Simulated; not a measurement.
# Simulated STM of Au(110)-(1x2)-Sn, hollow site, part 2 of 3

What would an STM show on Au(110)-(1x2)-Sn, hollow site at several biases?

Plane-wave DFT, PBE, built-in PAW (the session's first sound run).

So far, work function, upper face (eV): step 2 (relaxing the slab) 4.30.

## 3. Images and spectra

This step: plane-wave DFT, PBE, built-in PAW; Tersoff-Hamann images.

In the Tersoff-Hamann model the current follows the density of the states between the Fermi level and the bias, at the tip's place. That density is a faint tail, so the mesh is dense, empty bands are added and converged tightly, and narrow windows give the spectrum.

The input, input.yaml:

```yaml
crystal:
  lattice:
    - [8.16, 0.0, 0.0]
    - [0.0, 2.8849956672, 0.0]
    - [0.0, 0.0, 24.0438045076]
  atoms:
    - { symbol: Au, position: [0.0, 0.0, 0.3535214237] }
    - { symbol: Au, position: [0.5, 0.0, 0.3535214237] }
    - { symbol: Au, position: [0.25, 0.5, 0.4135159987] }
    - { symbol: Au, position: [0.75, 0.5, 0.4135159987] }
    - { symbol: Au, position: [-0.0083401118, 0.0, 0.4786903307] }
    - { symbol: Au, position: [0.5083401118, 0.0, 0.4786903307] }
    - { symbol: Au, position: [0.25, 0.5, 0.5364227404] }
    - { symbol: Au, position: [0.75, 0.5, 0.5479529614] }
    - { symbol: Au, position: [0.0016682432, 0.0, 0.6060249448] }
    - { symbol: Au, position: [0.4983317568, 0.0, 0.6060249448] }
    - { symbol: Sn, position: [0.25, 0.5, 0.668507775] }
kpoints:
  mp_grid: { grid: [8, 20, 1] }
hamiltonian:
  xc: pbe
scf:
  occupations: { method: fermi_dirac, width: 0.05 }
  convergence: { dr2_threshold: 1.0e-09 }
  n_extra_bands: 23
efield:
  axis: 3
  dipole_correction: true
  ramp_position: 0.97
  ramp_width: 0.06
output:
  band_densities:
    - { e_range: [-0.3, 0] }
    - { e_range: [-1.0, 0] }
    - { e_range: [-2.0, 0] }
    - { e_range: [0, 0.3] }
    - { e_range: [0, 1.0] }
    - { e_range: [0, 2.0] }
    - { e_range: [-2.0, -1.8] }
    - { e_range: [-1.8, -1.6] }
    - { e_range: [-1.6, -1.4] }
    - { e_range: [-1.4, -1.2] }
    - { e_range: [-1.2, -1.0] }
    - { e_range: [-1.0, -0.8] }
    - { e_range: [-0.8, -0.6] }
    - { e_range: [-0.6, -0.4] }
    - { e_range: [-0.4, -0.2] }
    - { e_range: [-0.2, 0.0] }
    - { e_range: [0.0, 0.2] }
    - { e_range: [0.2, 0.4] }
    - { e_range: [0.4, 0.6] }
    - { e_range: [0.6, 0.8] }
    - { e_range: [0.8, 1.0] }
    - { e_range: [1.0, 1.2] }
    - { e_range: [1.2, 1.4] }
    - { e_range: [1.4, 1.6] }
    - { e_range: [1.6, 1.8] }
    - { e_range: [1.8, 2.0] }
  band_residual_tolerance: 0.0001
  dos: { projected: true, e_range: [-5, 4] }
  write_potential: true
  write_density: true
  volumetric_format: npy
```

The run is started by

```console
$ dft run input.yaml --threads 4 --pin off --max-ram 12288MiB --backend cpu --events-out ev --progress --plain --runs-dir out
```

Numbers of over 12 decimals in the logs are rounded to 6 here.

What it wrote:

```text
[...]
Crystal: 11 atoms, lattice volume = 566.029 Å³
Basis set: ecut = 420 eV, 11083 PW (Γ)
Bands: 125, of which v1, the nominal top of the filled ones, is band 102 counted from 1 (101 counted from 0)
Symmetry: 4 space group operations
[...]
k-points: 55 of 160
[...]
SCF iter   1: F=—  HF=-137515.567658 eV  |F-HF|=—  |Δ(HF+E_count)|=         —  Δρ=2.04e-3  dr2=3.18e-1  ethr=1.77e-3  p=0.038 e·Å  D=1.23e-2 V/Å  ΔV_dip=-0.30 eV  dr2_dipole=1.03e-1  V_vac-E_F(+/−)=4.27/4.57 eV  ⟨swp⟩=7.1  Hψ=28416  notcnv=0  defer=450
[...]
SCF iter  10: F=-137515.572745 eV  HF=-137515.572745 eV  |F-HF|=3.78e-10  |Δ(HF+E_count)|=   2.12e-9  Δρ=1.91e-7  dr2=2.77e-10  ethr=1.00e-12  p=0.087 e·Å  D=2.80e-2 V/Å  ΔV_dip=-0.67 eV  dr2_dipole=1.33e-14  V_vac-E_F(+/−)=4.30/4.97 eV  ⟨swp⟩=20.8  Hψ=32926  notcnv=0
SCF 1 converged in 10 iterations: F = -137515.572745 eV  dr2 = 2.77e-10
[...]
SCF converged after 10 iterations
Free energy (F): -137515.572745 eV
[...]
Internal energy: -137515.546100 eV  (E = F + TS)
E sigma→0 (E₀):  -137515.559423 eV
Entropy (-TS):   -0.026645 eV (-2.422 meV/atom)
Fermi energy:    3.628001 eV
Dipole field:    D = 0.027971 V/Å  (p = 0.087497 e·Å, saw-weighted, corrected)
Work function:   Φ+ = 4.2987 eV   Φ− = 4.9712 eV
[...]
--- Band table (eV; the first three rows and the last of 55) ---
  k-point 0: bands = [... 98 lower, 1.8493, 1.9126, 2.0128, 2.0260, 2.1256, 2.3490, 3.1775, 3.8559, ... 19 higher]
  k-point 1: bands = [... 98 lower, 1.7480, 1.8671, 1.9873, 2.0832, 2.2748, 2.5611, 3.4048, 3.9277, ... 19 higher]
  k-point 2: bands = [... 98 lower, 1.7313, 1.8755, 2.0915, 2.1654, 2.6004, 2.9654, 3.8503, 4.1590, ... 19 higher]
  k-point 54: bands = [... 98 lower, 3.9983, 4.0262, 4.1027, 4.7190, 4.9974, 5.0759, 5.4443, 6.3390, ... 19 higher]
--- Band densities, each state counted as filled ---
  window                                       electrons  max residual (eV)  cut levels
  e_range: [-0.3, 0]                            1.087500             3.3e-6           0
  e_range: [-1, 0]                              3.650000             3.3e-6           0
  e_range: [-2, 0]                             13.675000             3.3e-6           0
  e_range: [0, 0.3]                             1.162500             3.1e-5           0
  e_range: [0, 1]                               3.725000             3.5e-5           0
  e_range: [0, 2]                               7.400000             3.5e-5           0
  e_range: [-2, -1.8]                           4.225000             2.4e-6           0
  e_range: [-1.8, -1.6]                         2.987500             2.6e-6           0
  e_range: [-1.6, -1.4]                         0.962500             2.2e-6           0
  e_range: [-1.4, -1.2]                         1.050000             2.4e-6           0
  e_range: [-1.2, -1]                           0.800000             1.3e-6           0
  e_range: [-1, -0.8]                           0.637500             1.6e-6           0
  e_range: [-0.8, -0.6]                         0.900000             2.3e-6           0
  e_range: [-0.6, -0.4]                         0.825000             2.6e-6           0
  e_range: [-0.4, -0.2]                         0.650000             1.5e-6           0
  e_range: [-0.2, 0]                            0.637500             3.3e-6           0
  e_range: [0, 0.2]                             0.750000             2.5e-5           0
  e_range: [0.2, 0.4]                           0.662500             3.1e-5           0
  e_range: [0.4, 0.6]                           0.762500             3.5e-5           0
  e_range: [0.6, 0.8]                           0.950000             3.3e-5           0
  e_range: [0.8, 1]                             0.600000             2.7e-5           0
  e_range: [1, 1.2]                             0.937500             3.3e-5           0
  e_range: [1.2, 1.4]                           0.812500             3.1e-5           0
  e_range: [1.4, 1.6]                           0.787500             2.6e-5           0
  e_range: [1.6, 1.8]                           0.675000             3.3e-5           0
  e_range: [1.8, 2]                             0.462500             2.2e-5           0
```

Elapsed: 3 min, on 4 threads of Arm Neoverse V1, shared host; peak memory 4.2 GiB; 12 min of CPU time.

Reading the cycles: dr2 is the Hartree energy of the density residual (eV), the measure of convergence; HF is the Harris–Foulkes estimate of the energy, which meets the free energy F at convergence.

This step gave:

- energy at zero smearing: -137515.5594 eV
- work function, upper face: 4.299 eV
- work function, lower face: 4.971 eV
- dipole along the normal: 0.08750 e·Å
- decay constant at -0.3 V: 1.173 Å⁻¹
- decay constant at -1 V: 1.205 Å⁻¹
- decay constant at -2 V: 1.232 Å⁻¹
- decay constant at +0.3 V: 1.114 Å⁻¹
- decay constant at +1 V: 1.056 Å⁻¹
- decay constant at +2 V: 0.9896 Å⁻¹
- step between the vacuum levels: -0.6725 eV

Tip height over the top atom over a1 and a2. Constant current at the density 5.719e-07 e/Å^3, sample bias +0.3 V.

Values in Å, 12 rows by 16 columns, each cell a mean:
```
4.94 5.13 5.25 5.32 5.34 5.30 5.20 5.05 4.82 4.55 4.24 3.98 3.92 4.09 4.38 4.68
4.94 5.13 5.26 5.32 5.34 5.30 5.20 5.05 4.83 4.55 4.24 3.99 3.92 4.09 4.39 4.69
4.95 5.13 5.26 5.33 5.34 5.30 5.21 5.06 4.83 4.56 4.25 3.99 3.92 4.09 4.39 4.69
4.95 5.14 5.26 5.33 5.35 5.31 5.21 5.06 4.84 4.56 4.25 3.99 3.92 4.10 4.40 4.70
4.96 5.14 5.27 5.33 5.35 5.31 5.22 5.06 4.84 4.57 4.25 3.99 3.93 4.10 4.40 4.70
4.96 5.14 5.27 5.34 5.35 5.31 5.22 5.07 4.84 4.57 4.26 3.99 3.93 4.10 4.40 4.70
4.96 5.14 5.27 5.34 5.35 5.31 5.22 5.06 4.84 4.57 4.26 3.99 3.93 4.10 4.40 4.70
4.95 5.14 5.26 5.33 5.35 5.31 5.21 5.06 4.84 4.56 4.25 3.99 3.93 4.10 4.40 4.70
4.95 5.14 5.26 5.33 5.34 5.30 5.21 5.06 4.83 4.56 4.25 3.99 3.92 4.09 4.39 4.69
4.94 5.13 5.26 5.33 5.34 5.30 5.21 5.05 4.83 4.55 4.24 3.99 3.92 4.09 4.39 4.69
4.94 5.13 5.25 5.32 5.34 5.30 5.20 5.05 4.82 4.55 4.24 3.99 3.92 4.09 4.38 4.68
4.94 5.13 5.25 5.32 5.34 5.30 5.20 5.05 4.82 4.55 4.24 3.98 3.92 4.09 4.38 4.68
```
Columns: a1 from 0 to 0.967; rows upwards: a2 from 0 to 0.95.

Tip height over the top atom over a1 and a2. Constant current at the density 3.310e-06 e/Å^3, sample bias +1 V.

Values in Å, 12 rows by 16 columns, each cell a mean:
```
4.93 5.14 5.28 5.36 5.37 5.33 5.22 5.05 4.79 4.46 4.08 3.77 3.70 3.89 4.26 4.62
4.93 5.14 5.28 5.36 5.37 5.33 5.22 5.05 4.79 4.46 4.08 3.78 3.70 3.90 4.26 4.63
4.93 5.14 5.28 5.36 5.38 5.33 5.23 5.06 4.80 4.47 4.09 3.78 3.70 3.90 4.27 4.63
4.94 5.15 5.29 5.36 5.38 5.34 5.23 5.06 4.80 4.47 4.09 3.78 3.70 3.90 4.27 4.64
4.94 5.15 5.29 5.37 5.38 5.34 5.23 5.06 4.81 4.48 4.10 3.78 3.71 3.91 4.28 4.64
4.94 5.15 5.29 5.37 5.38 5.34 5.24 5.06 4.81 4.48 4.10 3.78 3.71 3.91 4.28 4.64
4.94 5.15 5.29 5.37 5.38 5.34 5.24 5.06 4.81 4.48 4.10 3.78 3.71 3.91 4.28 4.64
4.94 5.15 5.29 5.37 5.38 5.34 5.23 5.06 4.80 4.48 4.09 3.78 3.70 3.91 4.27 4.64
4.94 5.15 5.29 5.36 5.38 5.34 5.23 5.06 4.80 4.47 4.09 3.78 3.70 3.90 4.27 4.63
4.93 5.14 5.28 5.36 5.38 5.33 5.23 5.05 4.79 4.46 4.08 3.78 3.70 3.90 4.26 4.63
4.93 5.14 5.28 5.36 5.37 5.33 5.22 5.05 4.79 4.46 4.08 3.77 3.70 3.89 4.26 4.62
4.92 5.14 5.28 5.36 5.37 5.33 5.22 5.05 4.79 4.46 4.08 3.77 3.70 3.89 4.26 4.62
```
Columns: a1 from 0 to 0.967; rows upwards: a2 from 0 to 0.95.

Tip height over the top atom over a1 and a2. Constant current at the density 1.013e-05 e/Å^3, sample bias +2 V.

Ten even steps from '0' (3.87 Å) to '9' (5.37 Å):
```
678899999999887654321000012345
678899999999887654321000012345
678899999999887654321000012345
678899999999887654321000012345
678899999999887664321000012346
678899999999887665321000012356
678899999999887665321000012356
678899999999887665321000012356
678899999999887665321000012356
678899999999887665321000012356
678899999999887665321000012356
678899999999887665321000012356
678899999999887665321000012356
678899999999887665321000012356
678899999999887664321000012346
678899999999887654321000012345
678899999999887654321000012345
678899999999887654321000012345
678899999999887654321000012345
678899999999887654321000012345
```
Columns: a1 from 0 to 0.967; rows upwards: a2 from 0 to 0.95.

Tip height over the top atom over a1 and a2. Constant current at the density 1.736e-06 e/Å^3, sample bias -2 V.

Ten even steps from '_' (3.92 Å) to '@' (5.33 Å):
```
**##%%%%@@@@@@@@@@@@@@@@%%%%##**++==--::..________..::--==++
**##%%%%@@@@@@@@@@@@@@@@%%%%##**++==--::..________..::--==++
**##%%%%@@@@@@@@@@@@@@@@%%%%##****++--::..________..::--++**
**##%%%%@@@@@@@@@@@@@@@@%%%%##****++--::..________..::--++**
**##%%%%@@@@@@@@@@@@@@@@%%%%##****++--::..________..::--++**
**##%%%%@@@@@@@@@@@@@@@@%%%%##****++--::..________..::--++**
**##%%%%@@@@@@@@@@@@@@@@%%%%##****++--::..________..::--++**
**##%%%%@@@@@@@@@@@@@@@@%%%%##****++==::..________..::==++**
####%%%%@@@@@@@@@@@@@@@@%%%%####**++==::..________..::==++**
####%%%%@@@@@@@@@@@@@@@@%%%%####**++==::..________..::==++**
####%%%%@@@@@@@@@@@@@@@@%%%%####**++==::..________..::==++**
**##%%%%@@@@@@@@@@@@@@@@%%%%##****++==::..________..::==++**
**##%%%%@@@@@@@@@@@@@@@@%%%%##****++--::..________..::--++**
**##%%%%@@@@@@@@@@@@@@@@%%%%##****++--::..________..::--++**
**##%%%%@@@@@@@@@@@@@@@@%%%%##****++--::..________..::--++**
**##%%%%@@@@@@@@@@@@@@@@%%%%##****++--::..________..::--++**
**##%%%%@@@@@@@@@@@@@@@@%%%%##****++--::..________..::--++**
**##%%%%@@@@@@@@@@@@@@@@%%%%##**++==--::..________..::--==++
**##%%%%@@@@@@@@@@@@@@@@%%%%##**++==--::..________..::--==++
**##%%%%@@@@@@@@@@@@@@@@%%%%##**++==--::..________..::--==++
```
Columns: a1 from 0 to 0.967; rows upwards: a2 from 0 to 0.95.

Density over a1 and a2. Constant height 5 Å over the top atom, sample bias -2 V.

Ten even steps from '_' (0.21 × 1e-6 e/Å³) to '@' (4.11 × 1e-6 e/Å³):
```
::--==**##%%%%@@@@%%%%##**==--::::..____________________..::
::--==**##%%@@@@@@@@%%##**==--::::..____________________..::
::--++**##%%@@@@@@@@%%##**++--::::..____________________..::
::--++**##%%@@@@@@@@%%##**++--::::..____________________..::
::--++**##%%@@@@@@@@%%##**++--::::..____________________..::
::==++**##%%@@@@@@@@%%##**++==::::..____________________..::
--==++**##%%@@@@@@@@%%##**++==--::..____________________..::
--==++**##%%@@@@@@@@%%##**++==--::..____________________..::
--==++**##%%@@@@@@@@%%##**++==--::..____________________..::
--==++**##%%@@@@@@@@%%##**++==--::..____________________..::
--==++**##%%@@@@@@@@%%##**++==--::..____________________..::
--==++**##%%@@@@@@@@%%##**++==--::..____________________..::
--==++**##%%@@@@@@@@%%##**++==--::..____________________..::
::==++**##%%@@@@@@@@%%##**++==::::..____________________..::
::--++**##%%@@@@@@@@%%##**++--::::..____________________..::
::--++**##%%@@@@@@@@%%##**++--::::..____________________..::
::--++**##%%@@@@@@@@%%##**++--::::..____________________..::
::--==**##%%@@@@@@@@%%##**==--::::..____________________..::
::--==**##%%%%@@@@%%%%##**==--::::..____________________..::
::--==**##%%%%@@@@%%%%##**==--::::..____________________..::
```
Columns: a1 from 0 to 0.967; rows upwards: a2 from 0 to 0.95.

Table of local density of states 4 A over the top atom by energy, zero at the Fermi level; values in e/(Å³ eV):

```
energy (eV)  mean over the cell  over Sn (atom 11)  over Au (atom 9)
      -1.90              2.8e-6             9.0e-6            1.5e-6
      -1.70              3.8e-6             1.0e-5            2.5e-6
      -1.50              8.8e-6             2.6e-5            4.9e-6
      -1.30              1.3e-5             3.5e-5            7.9e-6
      -1.10              1.5e-5             4.0e-5            9.4e-6
      -0.90              9.7e-6             2.7e-5            6.2e-6
      -0.70              1.4e-5             3.8e-5            9.0e-6
      -0.50              1.0e-5             2.9e-5            6.8e-6
      -0.30              1.5e-5             3.8e-5            1.0e-5
      -0.10              1.3e-5             3.7e-5            8.1e-6
       0.10              7.7e-6             1.9e-5            6.0e-6
       0.30              2.6e-5             7.5e-5            1.5e-5
       0.50              2.7e-5             7.4e-5            1.7e-5
       0.70              4.5e-5             1.3e-4            2.8e-5
       0.90              3.4e-5             9.3e-5            2.2e-5
       1.10              5.3e-5             1.4e-4            3.6e-5
       1.30              4.2e-5             1.1e-4            3.1e-5
       1.50              4.3e-5             1.1e-4            3.0e-5
       1.70              4.9e-5             1.1e-4            4.0e-5
       1.90              4.5e-5             1.0e-4            3.8e-5
```

States from -0.3 to 0 eV. Planar mean of the window's density against height over the top atom:

```csv
height over the top atom (Å),planar mean of the window's density (e/Å³)
1.50,0.00121
1.75,7.5e-4
2.00,4.4e-4
2.25,2.6e-4
2.50,1.5e-4
2.75,8.5e-5
3.00,4.8e-5
3.25,2.7e-5
3.50,1.5e-5
3.75,8.4e-6
4.00,4.7e-6
4.25,2.6e-6
4.50,1.4e-6
4.75,8.0e-7
5.00,4.4e-7
5.25,2.4e-7
5.50,1.3e-7
5.75,7.5e-8
6.00,4.1e-8
6.25,2.3e-8
6.50,1.3e-8
```

Projected DOS per atom over height of the atomic layer and energy from the Fermi level. Layers: Au2 Au2 Au2 Au2 Au2 Sn from below.

Ten even steps from '0' (0.10 states/eV) to '9' (3.78 states/eV), each cell a mean:
```
000001
000001
000001
000000
000001
000001
000001
000001
000001
000001
000001
000001
000001
211100
965420
955651
755670
845570
645470
657591
465561
474760
```
Columns: height of the atomic layer (Å) from 8.5 to 16.1; rows upwards: energy from the Fermi level (eV) from -4.97 to 3.92.

Band density in the ca plane at fractional y = 0.500, with atoms of Au and Sn within 0.2 Å of it.

Ten steps, logarithmic in the rise over the least value, from '0' (0.00 × 1e-2 Å⁻³) to '9' (3.38 × 1e-2 Å⁻³), each cell a mean:
```
45565543344444444445554432211000000000000000
45555544444444444555554322110000000000000000
34555556665444455665543321100000000000000000
33455677876544577776543211000000000000000000
23445589976543689976543210000000000000000000
23445589965543689976543210000000000000000000
23445688886543688876543211000000000000000000
34455566765444566666543221000000000000000000
34555555554444445555544321100000000000000000
45565544444444444455554432111000000000000000
45665543334444443445555433221100000000000000
45565543334444444445555444432210000000000000
44555544444444444444555556554311000000000000
34555556654445556544555667765421000000000000
23455677775455777754556556776431000000000000
23455689974456788744565565787532100000000000
23455679974456799744565565787532100000000000
23455688875456787754565556776532100000000000
34455566764455666654556667775431000000000000
34555555544444455544555666654321000000000000
45555544334444444444555555443210000000000000
45565543334444443445555443322100000000000000
```
Columns run along c (16.0 Å, from fractional 0.30 to 0.97 of the cell), rows up along a (8.2 Å). Atoms in or near the plane, at fractional coordinates: Au at (0.41, 0.25), Au at (0.41, 0.75), Au at (0.54, 0.25), Au at (0.55, 0.75), Sn at (0.67, 0.25).

Band density in the ca plane at fractional y = 0.500, with atoms of Au and Sn within 0.2 Å of it.

Values in units of 1e-2 Å⁻³, 12 rows by 16 columns, each cell a mean:
```
0.9 1.2 0.6 0.7 0.9 0.7 0.9 1.3 0.7 0.2 0.1 0.0 0.0 0.0 0.0 0.0
0.6 0.9 1.9 1.7 0.8 1.7 2.2 1.1 0.4 0.1 0.0 0.0 0.0 0.0 0.0 0.0
0.3 0.7 5.8 3.7 0.7 4.2 5.8 1.3 0.3 0.0 0.0 0.0 0.0 0.0 0.0 0.0
0.4 0.8 4.9 3.5 0.7 3.7 4.9 1.2 0.3 0.1 0.0 0.0 0.0 0.0 0.0 0.0
0.7 1.0 1.2 1.2 0.8 1.2 1.6 1.1 0.5 0.1 0.0 0.0 0.0 0.0 0.0 0.0
1.0 1.2 0.6 0.6 0.9 0.7 0.8 1.3 0.8 0.3 0.1 0.0 0.0 0.0 0.0 0.0
0.9 1.2 0.6 0.6 0.8 0.7 0.7 1.3 1.3 1.1 0.4 0.1 0.0 0.0 0.0 0.0
0.5 0.9 2.1 1.7 0.9 2.1 1.6 1.2 2.0 3.0 1.2 0.1 0.0 0.0 0.0 0.0
0.3 0.9 5.8 3.7 1.1 6.5 3.5 1.1 1.4 2.6 2.1 0.2 0.0 0.0 0.0 0.0
0.3 0.9 5.0 3.4 1.1 5.5 3.3 1.1 1.5 2.9 1.9 0.2 0.0 0.0 0.0 0.0
0.6 1.0 1.3 1.1 0.8 1.3 1.1 1.2 2.0 2.5 0.9 0.1 0.0 0.0 0.0 0.0
1.0 1.2 0.6 0.6 0.8 0.6 0.7 1.3 1.1 0.7 0.2 0.0 0.0 0.0 0.0 0.0
```
Columns run along c (16.0 Å, from fractional 0.30 to 0.97 of the cell), rows up along a (8.2 Å). Atoms in or near the plane, at fractional coordinates: Au at (0.41, 0.25), Au at (0.41, 0.75), Au at (0.54, 0.25), Au at (0.55, 0.75), Sn at (0.67, 0.25).

(Continued in part 3 of 3.)

[Logs are printed without paths, hosts, clocks, repeated set-up lines and the standing remarks that a program may print on its own settings, such as how far it seeks lower states.]

[Hosts, paths, dates, database ids (printed as entryN), source tags and the programs' standing remarks are cut or masked in the printed files.]
